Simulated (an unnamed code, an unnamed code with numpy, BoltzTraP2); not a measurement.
# Ba2TeS (invented, alpha-NaFeO2 type): band edges, effective masses and transport, part 4 of 4

Wanted: the gap, valleys, effective masses and constant-relaxation-time transport of Ba2TeS (invented, alpha-NaFeO2 type).

unnamed code; DFT LDA, scalar-relativistic, plane waves, PAW.

So far, electron density-of-states mass at 300 K (m_e): step 10 (Boltzmann transport at constant relaxation time) 0.99.

### 11. BoltzTraP2 (continued)

Resolved: 1.6 or more steps of the interpolation mesh to the thermal or Fermi wavevector, and some 400 points in the thermal shell; interpolated between the rows of .condtens and .halltens to the stated doping; y agrees with x. Transport, by row:

```
T (K)  doping (cm^-3, + holes)  mu - E_VBM (eV)  S x (uV/K)  S z (uV/K)  sigma/tau x (1/(Ω m s))  sigma/tau z (1/(Ω m s))  kappa_e/tau x (W/(m K s))  kappa_e/tau z (W/(m K s))  R_H xyz, B along z (cm³/C)  resolved by the mesh
  300                 -1.00e21            1.662         -30       -30.5                  6.32e19                  5.92e19                    4.53e14                    4.24e14                    -0.00541                   yes
  300                 -3.00e20            1.477       -65.8       -65.7                  2.08e19                  1.93e19                    1.42e14                    1.31e14                     -0.0178                   yes
  300                 -1.00e20             1.39      -120.4      -121.8                  7.27e18                  6.65e18                    4.54e13                    4.20e13                     -0.0529                   yes
  300                 -3.00e19            1.336      -205.7      -205.4                  2.23e18                  2.04e18                    1.28e13                    1.20e13                      -0.176                   yes
  300                 -1.00e19              1.3      -294.4      -292.7                  7.46e17                  6.87e17                    4.18e12                    3.95e12                       -0.53                   yes
  300                 -1.00e18            1.237      -489.7      -487.3                  7.46e16                  6.90e16                    4.14e11                    3.92e11                       -5.32                   yes
  300                  1.00e18            0.091       522.5       516.3                  4.59e16                  2.91e16                    2.58e11                    1.62e11                        7.41                   yes
  300                  1.00e19           0.0292       326.7       320.8                  4.56e17                  2.88e17                    2.60e12                    1.62e12                       0.738                   yes
  300                  3.00e19          -0.0038       237.3       232.2                  1.35e18                  8.43e17                    7.86e12                    4.89e12                       0.244                   yes
  300                  1.00e20          -0.0497       150.2       147.1                  4.30e18                  2.63e18                    2.65e13                    1.62e13                      0.0716                   yes
  300                  3.00e20          -0.1116        90.9        89.3                  1.16e19                  6.96e18                    7.76e13                    4.60e13                       0.023                   yes
  300                  1.00e21          -0.2157        55.9        49.4                  3.07e19                  1.79e19                    2.29e14                    1.24e14                     0.00602                   yes
  600                 -1.00e21            1.655       -59.8       -60.9                  6.24e19                  5.86e19                    8.52e14                    8.03e14                    -0.00542                   yes
  600                 -3.00e20            1.463      -119.4      -120.2                  2.04e19                  1.89e19                    2.52e14                    2.35e14                     -0.0179                   yes
  600                 -1.00e20            1.361        -195      -196.3                  7.03e18                  6.49e18                    8.14e13                    7.55e13                     -0.0533                   yes
  600                 -3.00e19            1.282        -291        -292                  2.14e18                  1.97e18                    2.39e13                    2.22e13                      -0.177                   yes
  600                 -1.00e19            1.221      -383.3      -384.2                  7.16e17                  6.60e17                    7.89e12                    7.35e12                      -0.532                   yes
  600                 -1.00e18            1.099      -580.6      -581.4                  7.17e16                  6.61e16                    7.84e11                    7.32e11                       -5.32                   yes
  600                  1.00e18           0.2468         634         625                  3.85e16                  2.32e16                    4.72e11                    2.53e11                        7.16                   yes
  600                  1.00e19           0.1266       436.7       427.7                  3.83e17                  2.31e17                    4.73e12                    2.54e12                       0.715                   yes
  600                  3.00e19           0.0674       344.4       335.3                  1.14e18                  6.84e17                    1.42e13                    7.57e12                       0.237                   yes
  600                  1.00e20          -0.0029       248.3         239                  3.68e18                  2.19e18                    4.70e13                    2.47e13                      0.0702                   yes
  600                  3.00e20          -0.0796       172.6       161.6                  1.03e19                  5.99e18                    1.38e14                    7.01e13                      0.0226                   yes
  600                  1.00e21            -0.19       115.2        96.7                  2.87e19                  1.58e19                    4.07e14                    1.96e14                     0.00601                   yes
  900                 -1.00e21            1.643       -87.3       -88.7                  6.14e19                  5.78e19                    1.19e15                    1.12e15                    -0.00544                   yes
  900                 -3.00e20            1.438      -160.6      -161.9                  1.98e19                  1.85e19                    3.49e14                    3.28e14                      -0.018                   yes
  900                 -1.00e20            1.316      -243.9      -245.3                  6.80e18                  6.31e18                    1.14e14                    1.07e14                     -0.0536                   yes
  900                 -3.00e19            1.209      -343.3      -344.6                  2.06e18                  1.91e18                    3.38e13                    3.17e13                      -0.179                   yes
  900                 -1.00e19             1.12      -436.7        -438                  6.89e17                  6.38e17                    1.12e13                    1.05e13                      -0.536                   yes
  900                 -1.00e18           0.9399      -633.1      -634.8                  6.91e16                  6.40e16                    1.27e12                    1.13e12                       -5.34                   yes
  900                  1.00e18           0.4357       706.9       686.8                  3.21e16                  1.82e16                    9.25e11                    6.00e11                        6.82                   yes
  900                  1.00e19           0.2566       515.3       498.9                  3.18e17                  1.80e17                    5.91e12                    2.98e12                        0.69                   yes
  900                  3.00e19           0.1701       421.9       405.5                  9.49e17                  5.37e17                    1.76e13                    8.83e12                       0.229                   yes
  900                  1.00e20            0.072       322.5       305.7                  3.10e18                  1.74e18                    5.78e13                    2.90e13                      0.0679                   yes
  900                  3.00e20          -0.0253       238.7         221                  8.86e18                  4.88e18                    1.66e14                    8.34e13                      0.0219                   yes
  900                  1.00e21          -0.1513       162.9       143.5                  2.61e19                  1.35e19                    4.84e14                    2.48e14                     0.00589                   yes
```

Where its mesh resolves the carriers it lies within 2 µV/K of the own sums, in the mean over directions.

### 12. Transport again, with the gap or the interpolation changed

Another number of star functions tests whether the interpolation has settled.

This step: DFT LDA, scalar-relativistic, plane waves, PAW (unnamed code with numpy post-processing).

Numbers from this step:

```yaml
electron_density_of_states_mass_at_300_k: 0.983 m_e, all valleys; rough where light
```

Mean of the diagonal. The Seebeck coefficient by n-type doping:

| n-type doping (cm^-3) | 300 K (μV/K) | 600 K (μV/K) | 900 K (μV/K) |
| --- | --- | --- | --- |
| 1.0e17 | -685 | -779 | -736 |
| 1.0e18 | -487 | -581 | -634 |
| 3.0e18 | -393 | -486 | -540 |
| 1.0e19 | -292 | -383 | -437 |
| 3.0e19 | -204 | -291 | -344 |
| 1.0e20 | -121 | -196 | -245 |
| 3.0e20 | -66 | -120 | -161 |
| 1.0e21 | -30.1 | -60.2 | -87.9 |

Mean of the diagonal. Table of Seebeck coefficient by p-type doping:

| p-type doping (cm^-3) | 300 K (μV/K) | 600 K (μV/K) | 900 K (μV/K) |
| --- | --- | --- | --- |
| 1.0e17 | 720 | 829 | 455 |
| 1.0e18 | 522 | 631 | 700 |
| 3.0e18 | 428 | 536 | 612 |
| 1.0e19 | 326 | 434 | 510 |
| 3.0e19 | 236 | 341 | 416 |
| 1.0e20 | 149 | 245 | 317 |
| 3.0e20 | 89.5 | 168 | 233 |
| 1.0e21 | 53.6 | 109 | 156 |

Settings: bands on 18×18×18 points, 672 star functions (1 a point), sums on 70×70×70; no shift of the gap.

For p-type 1e18 cm⁻³ at 900 K the Seebeck coefficient goes from 700 to 700 µV/K.

### 13. Outcome

```
gap                                                      : 1.319 eV, indirect
valence-band maximum                                     : Γ
conduction-band minimum                                  : F
electron masses (mₑ)                                     : 0.261, 0.293, 1.33
electron valleys                                         : 3
hole masses along [100], from the top branch down (mₑ)   : 0.922, 0.226
hole masses along [001], from the top branch down (mₑ)   : 0.75, 0.75
Seebeck coefficient at 300 K, n-type 1e19 cm⁻³ (x, y, z) : -292, -292, -294 µV/K
Seebeck coefficient at 300 K, p-type 1e19 cm⁻³ (x, y, z) : 329, 329, 321 µV/K
```

Ba2TeS (invented, alpha-NaFeO2 type) has an indirect gap of 1.32 eV at this level, from Γ to F, with conductivity masses of 0.38 mₑ (from the curvature) for electrons and 0.70 mₑ (thermal average) for holes. The conduction valley is strongly anisotropic: its heaviest mass is 5.1 times its lightest. The valence top is 2-fold degenerate, so holes have several branches whose masses depend on direction. At 1e20 cm⁻³ and 300 K the power factor over τ is larger for electrons, by a factor of 1.2; equal relaxation times are assumed, which favours heavy bands. At low doping and high temperature, carriers excited across this gap cut the Seebeck coefficient and raise the Lorenz number. BoltzTraP2 and the finer own interpolation differ by 0 µV/K in the median over 36 shared points, 2 at most. Between 1e17 and 1e18 cm⁻³ the Seebeck coefficient of holes falls by 198 µV/K, the (k/e) ln 10 = 198 µV/K a decade of a non-degenerate gas. The Lorenz number goes from 1.84 there (1.86 for one parabolic band at constant τ) to 2.45 at 1e21 cm⁻³, near the degenerate limit of 2.44, in 1e-8 V²/K². Semilocal functionals usually give gaps that are too small, and light masses that are too light along with them. Spin–orbit coupling is left out, which can shift and split bands of the heavier elements. The structure was built on a prototype and is not known to exist; its stability against other structures was not tested.

Measured cost of this study's runs, whether or not they are used above (LDA, Ba2TeS, 4 atoms), all on 2 threads of Arm Neoverse V1, shared host:

| program | run | k-mesh | cutoff | dense mesh | wall time |
| --- | --- | --- | --- | --- | --- |
| unnamed code | cell relaxation | 9×9×9 | 420 eV | – | 47 s |
| unnamed code | SCF, dense-mesh levels and bands, from a saved state | 9×9×9 | 420 eV | 18×18×18 | 63 s |
| BoltzTraP2 | BoltzTraP2 interpolation and integration | – | – | 18×18×18 | 9.3 s |

[Launcher and loader lines and one remark on files are left out of these logs.]

[Logs are printed without paths, hosts, clocks, repeated set-up lines and the standing remarks that a program may print on its own settings, such as how far it seeks lower states.]

[Hosts, paths, dates, database ids (printed as entryN), source tags and the programs' standing remarks are cut or masked in the printed files.]
